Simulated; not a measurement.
**BaNiAu in the AlB2 type: electron–phonon coupling and resistivity**

The plan: relax BaNiAu in the AlB2 type, check its phonons, and, if the lattice is stable, compute its Eliashberg function and ρ(T).

Method: DFT PBE, scalar-relativistic, plane waves, PAW.

Most raw output is cut from this account.

The structure was built from a prototype and need not be the compound's stable phase.

### Step 1. The structure

The structure is hexagonal, space group P-6m2 (No. 187). Conventional cell: a = 4.645 Å, b = 4.645 Å, c = 4.877 Å, α = 90.00°, β = 90.00°, γ = 120.00°. Nearest to Ba lie 6 Au at 3.62 Å and 6 Ni at 3.62 Å. Nearest to Au lie 3 Ni at 2.68 Å and 6 Ba at 3.62 Å. Nearest to Ni lie 3 Au at 2.68 Å and 6 Ba at 3.62 Å. Farther neighbours are not listed.

### Step 2. Relaxation

The structure is brought to rest under this functional.

Input file input.yaml:

```yaml
crystal:
  lattice:
    - [4.64504, 0.0, 0.0]
    - [-2.32252, 4.02273, 0.0]
    - [0.0, 0.0, 4.8773]
  atoms:
    - { symbol: Ba, position: [0.0, 0.0, 0.0] }
    - { symbol: Au, position: [0.33333333, 0.66666667, 0.5] }
    - { symbol: Ni, position: [0.66666667, 0.33333333, 0.5] }
kpoints:
  mp_grid: { grid: [9, 9, 6] }
hamiltonian:
  xc: pbe
scf:
  occupations: { method: gaussian, width: 0.1 }
output:
  forces: true
  stress: true
  eigenvalues: true
relax:
  adjacent_minimum: "off"
  f_tol: 0.005
  max_steps: 80
  cell: { stress_tol: 0.05 }
```

On the command line:

```
dft run input.yaml --threads 4 --pin off --max-ram 10240MiB --backend cpu --events-out ev --progress --plain --runs-dir out
```

It took 17 s on 4 threads of Arm Neoverse V2, shared host; peak memory 0.48 GiB.

This run has no spin polarisation, although Ni can carry a moment.

The steps of the relaxation:

| step | energy less that of the first step (eV) | largest force component (eV/Å) | pressure (GPa) | volume (Å³) |
| --- | --- | --- | --- | --- |
| 1 | 0.0000 | 0.0000 | -5.78 | 91.14 |
| 2 | -0.2708 | 0.0000 | -0.47 | 78.90 |
| 3 | -0.2737 | 0.0000 | 0.15 | 77.81 |
| 4 | -0.2739 | 0.0000 | 0.00 | 77.97 |
| 5* | -0.2718 | 0.0000 | 0.01 | 77.97 |

Relaxation steps marked * repeat the geometry before them on a plane-wave basis chosen anew for their cell, so energy and pressure can jump there.

The run keeps the 12 symmetry operations that it works with, so distortions that break them were not tested.

| conventional cell, symmetrised | before | after | change |
| --- | --- | --- | --- |
| a (Å) | 4.645 | 4.434 | -4.6 % |
| b (Å) | 4.645 | 4.434 | -4.6 % |
| c (Å) | 4.877 | 4.580 | -6.1 % |
| volume (Å³/atom) | 30.38 | 25.99 | -14.4 % |

The relaxed structure:

```cif
data_structure
_symmetry_space_group_name_H-M 'P 1'
_symmetry_Int_Tables_number 1
_cell_length_a 4.4336
_cell_length_b 4.4336
_cell_length_c 4.5801
_cell_angle_alpha 90.000
_cell_angle_beta 90.000
_cell_angle_gamma 120.000
_cell_volume 77.97
loop_
_atom_site_label
_atom_site_type_symbol
_atom_site_fract_x
_atom_site_fract_y
_atom_site_fract_z
_atom_site_occupancy
Ba1 Ba 0.00000 0.00000 0.00000 1
Au2 Au 0.33333 0.66667 0.50000 1
Ni3 Ni 0.66667 0.33333 0.50000 1
```

This step gave:

```
pressure          : 0.01147 GPa
volume per atom   : 25.99 Å³
metallic on mesh  : yes
gap on the k-mesh : 0 eV
```

The largest force is now zero by symmetry and the largest stress component 0.018 GPa.

### Step 3. Relaxing cell and atoms

The relaxation is repeated from the new cell as a check.

input.yaml, the sections that differ from step 2:

```yaml
crystal:
  lattice:
    - [4.4336017359, 0.0, 0.0]
    - [-2.2168008679, 3.8396117335, 0.0]
    - [0.0, 0.0, 4.5801325469]
  atoms:
    - { symbol: Ba, position: [0.0, 0.0, 0.0] }
    - { symbol: Au, position: [0.3333333333, 0.6666666667, 0.5] }
    - { symbol: Ni, position: [0.6666666667, 0.3333333333, 0.5] }
# kpoints, hamiltonian, scf, output, relax: as in step 2
```

It took 6.1 s on 4 threads; peak memory 0.45 GiB.

Little changed from the start: no atom moved by 0.005 Å and no cell edge by 0.1 %.

The largest force is now zero by symmetry and the largest stress component 0.018 GPa.

### Step 4. Tight relaxation

No force is left; the cell is relaxed once more with another smearing and tight thresholds.

input.yaml, the sections that differ from step 3:

```yaml
scf:
  occupations: { method: methfessel_paxton, width: 0.2 }
relax:
  adjacent_minimum: "off"
  f_tol: 0.001
  max_steps: 60
  cell: { stress_tol: 0.01 }
# crystal, kpoints, hamiltonian, output: as in step 3
```

The job ended after 8.5 s (4 threads; peak memory 0.45 GiB; 32 s of CPU time).

Little changed from the start: no atom moved by 0.005 Å and no cell edge by 0.1 %.

This step gave:

```yaml
pressure: 0.002020 GPa
```

The largest force is now zero by symmetry and the largest stress component 0.0095 GPa, small enough for phonons.

### Step 5. Phonons by linear response: q 2×2×2, k 4×4×4

Before any scattering is computed, the phonons show whether the structure is a minimum.

Input file input.yaml:

```yaml
crystal:
  lattice:
    - [4.4345229369, 0.0, 0.0]
    - [-2.2172614684, 3.840409517, 0.0]
    - [0.0, 0.0, 4.5783912524]
  atoms:
    - { symbol: Ba, position: [0.0, 0.0, 0.0] }
    - { symbol: Au, position: [0.3333333333, 0.6666666667, 0.5] }
    - { symbol: Ni, position: [0.6666666667, 0.3333333333, 0.5] }
kpoints:
  mp_grid: { grid: [4, 4, 4] }
hamiltonian:
  xc: pbe
scf:
  occupations: { method: methfessel_paxton, width: 0.2 }
output:
  eigenvalues: true
phonons:
  method: dfpt
  qmesh: [2, 2, 2]
  temperatures: { t_max: 1000, t_step: 50 }
  qpath:
    path:
      - [[0.0, 0.0, 0.0], [0.5, 0.0, 0.0], [0.33333333, 0.33333333, 0.0], [0.0, 0.0, 0.0], [0.0, 0.0, 0.5], [0.5, 0.0, 0.5], [0.33333333, 0.33333333, 0.5], [0.0, 0.0, 0.5]]
      - [[0.5, 0.0, 0.5], [0.5, 0.0, 0.0]]
      - [[0.33333333, 0.33333333, 0.5], [0.33333333, 0.33333333, 0.0]]
    npoints: 10
```

Run time: 35 s. Hardware: 4 threads; peak memory 0.61 GiB; 2.1 min of CPU time.

This step gave:

| Quantity | Value |
| --- | --- |
| zero point energy | 0.05188 eV/cell |
| share of imaginary modes in the plain interpolation between solved wavevectors | 0 |
| highest frequency, solved or plainly interpolated | 173.8 cm⁻¹ |
| Debye temperature (second moment) | 191 K |

Solved on the 2×2×2 mesh alone; all other wavevectors are interpolated. The phonon branches at the labelled points (cm⁻¹):

| point | branch 1 | branch 2 | branch 3 | branch 4 | branch 5 | branch 6 | branch 7 | branch 8 | branch 9 |
| --- | --- | --- | --- | --- | --- | --- | --- | --- | --- |
| Γ | 0 | 0 | 0 | 77 | 77 | 92 | 108 | 169 | 169 |
| halfway | 30 | 31 | 64 | 74 | 86 | 87 | 100 | 165 | 172 |
| M | 44 | 56 | 71 | 72 | 86 | 95 | 102 | 157 | 174 |
| halfway | 50 | 58 | 73 | 74 | 87 | 90 | 102 | 157 | 173 |
| K | 55 | 62 | 75 | 79 | 83 | 86 | 103 | 156 | 173 |
| halfway | 35 | 37 | 66 | 79 | 86 | 86 | 98 | 163 | 172 |
| Γ | 0 | 0 | 0 | 77 | 77 | 92 | 108 | 169 | 169 |
| halfway | 28 | 28 | 48 | 72 | 72 | 92 | 107 | 168 | 168 |
| A | 45 | 45 | 62 | 62 | 70 | 94 | 104 | 168 | 168 |
| halfway | 48 | 52 | 62 | 66 | 82 | 96 | 96 | 163 | 170 |
| L | 42 | 50 | 69 | 74 | 84 | 93 | 101 | 157 | 173 |
| halfway | 44 | 51 | 70 | 80 | 85 | 92 | 98 | 156 | 173 |
| H | 45 | 51 | 68 | 87 | 88 | 89 | 94 | 155 | 174 |
| halfway | 48 | 50 | 66 | 68 | 84 | 93 | 96 | 162 | 171 |
| A | 45 | 45 | 62 | 62 | 70 | 94 | 104 | 168 | 168 |
| jump to L | 42 | 50 | 69 | 74 | 84 | 93 | 101 | 157 | 173 |
| halfway | 47 | 51 | 70 | 72 | 86 | 94 | 101 | 157 | 173 |
| M | 44 | 56 | 71 | 72 | 86 | 95 | 102 | 157 | 174 |
| jump to H | 45 | 51 | 68 | 87 | 88 | 89 | 94 | 155 | 174 |
| halfway | 53 | 54 | 72 | 84 | 84 | 88 | 99 | 156 | 173 |
| K | 55 | 62 | 75 | 79 | 83 | 86 | 103 | 156 | 173 |

Lowest modes at the softest wavevector of the mesh. The modes at q = (0.000, 0.500, 0.500) (shares of kinetic energy by element, %):

| mode | frequency (cm⁻¹) | Ba % | Au % | Ni % |
| --- | --- | --- | --- | --- |
| 1 | 42.3 | 22 | 65 | 13 |
| 2 | 50.3 | 0 | 80 | 20 |
| 3 | 69.1 | 100 | 0 | 0 |
| 4 | 74.5 | 60 | 39 | 0 |
| 5 | 84.4 | 2 | 23 | 75 |
| 6 | 93.2 | 76 | 13 | 12 |

Displacements in mode 1 (42.3 cm⁻¹), the largest set to 1, in the home cell:
```
Ba1  0.00 -0.70  0.00
Au2  0.00  0.00 -1.00
Ni3  0.00  0.00 -0.82
```

Displacements in mode 5 (84.4 cm⁻¹), the largest set to 1, in the home cell:
```
Ba1  0.00 -0.11  0.00
Au2  0.00  0.00  0.30
Ni3  0.00  0.00 -1.00
```

Among the solved wavevectors the lowest mode, translations apart, is 42.3 cm⁻¹, so these are real on this k mesh.

### Step 6. Coupling and resistivity: q 2×2×2, k 4×4×4, scattering 8×8×8

The cheapest meshes give a first estimate and the cost of a run.

input.yaml, as its differences from that of step 5:

```diff
@@ -27 +27,6 @@
     npoints: 10
+  electrical_resistivity:
+    mesh: [8, 8, 8]
+    temperatures: [20.0, 50.0, 77.0, 100.0, 150.0, 200.0, 300.0, 400.0, 600.0, 800.0]
+  superconductivity: { mesh: [8, 8, 8], eliashberg_equations: false }
+  electron_occupations: "off"
```

Run time: 60 s. Hardware: 4 threads; peak memory 0.9 GiB.

This step gave:

| Quantity | Value |
| --- | --- |
| resistivity at 300 K | 21.56 μΩ cm, mean of the axes |
| coupling constant λ | 0.1417 |
| density of states at the Fermi level | 1.076 states/eV a spin and cell |
| log mean phonon energy ħω_log | 10.9 meV |
| transport coupling constant λ_tr | 0.1696, 0.1696, 0.2077 (xx, yy, zz) |
| Drude plasma energy | 3.596, 3.596, 2.555 eV (xx, yy, zz) |
| resistivity times mean free path | 15.07, 15.07, 46.59 × 10⁻¹⁶ Ω m² (xx, yy, zz) |
| second-moment phonon energy ħω₂ | 13.74 meV |

The Eliashberg function α²F has structure finer than the step of the table below, so its rows give means over 0.5 meV, whole bins alone (the curve runs from 0.084 to 21.5 meV). Peaks (meV: height): α²F 5.64: 0.131, 10.69: 0.137, 11.36: 0.150, 12.20: 0.119, 19.44: 0.239; α²F tr 5.64: 0.174, 8.67: 0.149, 10.69: 0.227, 11.36: 0.254, 12.20: 0.203, 19.44: 0.227.

Table of Eliashberg function α²F by phonon energy; means over each step:

| phonon energy (meV) | α²F | α²F tr |
| --- | --- | --- |
| 1.0 | 0 | 0 |
| 1.5 | 8.1e-5 | 8.1e-5 |
| 2.0 | 2.6e-4 | 2.6e-4 |
| 2.5 | 6.9e-4 | 7.4e-4 |
| 3.0 | 0.00128 | 0.00138 |
| 3.5 | 0.00209 | 0.00228 |
| 4.0 | 0.00328 | 0.00367 |
| 4.5 | 0.00554 | 0.00641 |
| 5.0 | 0.0109 | 0.0134 |
| 5.5 | 0.0704 | 0.0938 |
| 6.0 | 0.0674 | 0.0913 |
| 6.5 | 0.0396 | 0.0549 |
| 7.0 | 0.0106 | 0.0133 |
| 7.5 | 0.0141 | 0.0123 |
| 8.0 | 0.0206 | 0.0210 |
| 8.5 | 0.0563 | 0.0776 |
| 9.0 | 0.0613 | 0.0881 |
| 9.5 | 0.0559 | 0.0846 |
| 10.0 | 0.0345 | 0.0446 |
| 10.5 | 0.0742 | 0.124 |
| 11.0 | 0.0515 | 0.0848 |
| 11.5 | 0.0918 | 0.161 |
| 12.0 | 0.0704 | 0.126 |
| 12.5 | 0.0638 | 0.103 |
| 13.0 | 0.0230 | 0.0265 |
| 13.5 | 0.00155 | 7.5e-4 |
| 14.0 | 0 | 0 |
| 14.5 | 0 | 0 |
| 15.0 | 0 | 0 |
| 15.5 | 0 | 0 |
| 16.0 | 0 | 0 |
| 16.5 | 0 | 0 |
| 17.0 | 0 | 0 |
| 17.5 | 0 | 0 |
| 18.0 | 0 | 0 |
| 18.5 | 0 | 0 |
| 19.0 | 0.00127 | 0.00110 |
| 19.5 | 0.180 | 0.170 |
| 20.0 | 0.146 | 0.145 |
| 20.5 | 0.122 | 0.103 |
| 21.0 | 0.161 | 0.123 |

Resistivity, by row:

| T (K) | ρ_xx (μΩ cm) | ρ_yy | ρ_zz | ρ by Ziman's lowest order, mean | ρ by relaxation times, mean | within 2 % of the coarser mesh |
| --- | --- | --- | --- | --- | --- | --- |
| 20 | 0.09838 | 0.09838 | 0.3141 | 0.2633 | 0.1778 | no |
| 50 | 1.166 | 1.166 | 3.751 | 2.368 | 2.048 | no |
| 77 | 2.615 | 2.615 | 7.585 | 4.7 | 4.256 | no |
| 100 | 3.918 | 3.918 | 10.76 | 6.682 | 6.136 | no |
| 150 | 6.661 | 6.661 | 17.34 | 10.86 | 10.06 | no |
| 200 | 9.281 | 9.281 | 23.66 | 14.91 | 13.83 | no |
| 300 | 14.36 | 14.36 | 35.96 | 22.84 | 21.16 | no |
| 400 | 19.4 | 19.4 | 48 | 30.68 | 28.4 | no |
| 600 | 29.53 | 29.53 | 70.94 | 46.3 | 42.57 | no |
| 800 | 39.69 | 39.69 | 91.07 | 61.88 | 55.85 | no |

Some states were left unconverged by the eigensolver. By its own test the run is not converged in the mesh. λ = 0.142 and 21.6 μΩ cm at 300 K. The run's own test puts 8 % between its two finest meshes on the component of the resistivity at 300 K that moves most, so it is not converged. By the run's own test λ moves by 17 % between its two finest scattering meshes.

### Step 7. Resistivity: q 3×3×2, k 6×6×6, scattering 8×8×8

The next rung changes the q mesh, which sets the reach of the force constants and couplings; the k mesh of the density and its response; the phonon self-energy between the q points, now taken in.

input.yaml, as its differences from that of step 6:

```diff
@@ -10,3 +10,3 @@
 kpoints:
-  mp_grid: { grid: [4, 4, 4] }
+  mp_grid: { grid: [6, 6, 6] }
 hamiltonian:
@@ -19,3 +19,3 @@
   method: dfpt
-  qmesh: [2, 2, 2]
+  qmesh: [3, 3, 2]
   temperatures: { t_max: 1000, t_step: 50 }
@@ -30,3 +30,2 @@
     temperatures: [20.0, 50.0, 77.0, 100.0, 150.0, 200.0, 300.0, 400.0, 600.0, 800.0]
-  superconductivity: { mesh: [8, 8, 8], eliashberg_equations: false }
-  electron_occupations: "off"
+  superconductivity: { mesh: [8, 8, 8] }
```

Wall time 10 min (4 threads); peak memory 7 GiB.

Numbers from this step:

* zero point energy: 0.05268 eV/cell
* highest frequency, solved or plainly interpolated: 183.5 cm⁻¹
* Debye temperature (second moment): 194 K
* resistivity at 300 K: 20.64 μΩ cm, mean of the axes
* coupling constant λ: 0.1357
* density of states at the Fermi level: 1.082 states/eV a spin and cell
* log mean phonon energy ħω_log: 10.97 meV
* transport coupling constant λ_tr: 0.1656, 0.1656, 0.2003 (xx, yy, zz)
* Drude plasma energy: 3.591, 3.591, 2.569 eV (xx, yy, zz)
* resistivity times mean free path: 15.07, 15.07, 46.11 × 10⁻¹⁶ Ω m² (xx, yy, zz)
* second-moment phonon energy ħω₂: 13.93 meV

Some states were left unconverged by the eigensolver. By its own test the run is not converged in the mesh. λ = 0.136 and 20.6 μΩ cm at 300 K, against 0.142 and 21.6 in the run with q 2×2×2, k 4×4×4, scattering 8×8×8 (-4.2 % and -4.3 %). The run's own test puts 6 % between its two finest meshes on the component of the resistivity at 300 K that moves most, more than that change; on the next coarser mesh the mean ρ changes by -4.9 % between the two runs, against -4.3 % on the finest. By the run's own test λ moves by 18 % between its two finest scattering meshes.

### Step 8. Coupling and resistivity: scattering mesh 12×12×12

The next rung changes the scattering mesh, which samples the Fermi surface.

input.yaml, as its differences from that of step 7:

```diff
@@ -28,4 +28,4 @@
   electrical_resistivity:
-    mesh: [8, 8, 8]
+    mesh: [12, 12, 12]
     temperatures: [20.0, 50.0, 77.0, 100.0, 150.0, 200.0, 300.0, 400.0, 600.0, 800.0]
-  superconductivity: { mesh: [8, 8, 8] }
+  superconductivity: { mesh: [12, 12, 12] }
```

It took 11 min on 4 threads; peak memory 7 GiB; 44 min of CPU time.

Numbers from this step:

- resistivity at 300 K: 19.75 μΩ cm, mean of the axes
- coupling constant λ: 0.1389
- density of states at the Fermi level: 1.029 states/eV a spin and cell
- log mean phonon energy ħω_log: 10.82 meV
- transport coupling constant λ_tr: 0.1597, 0.1597, 0.192 (xx, yy, zz)
- Drude plasma energy: 3.773, 3.773, 2.559 eV (xx, yy, zz)
- resistivity times mean free path: 14.37, 14.37, 44.81 × 10⁻¹⁶ Ω m² (xx, yy, zz)
- second-moment phonon energy ħω₂: 13.78 meV

[end of part 1 of 2]

[Logs are printed without paths, hosts, clocks, repeated set-up lines and the standing remarks that a program may print on its own settings, such as how far it seeks lower states.]

[Hosts, paths, dates, database ids (printed as entryN), source tags and the programs' standing remarks are cut or masked in the printed files.]
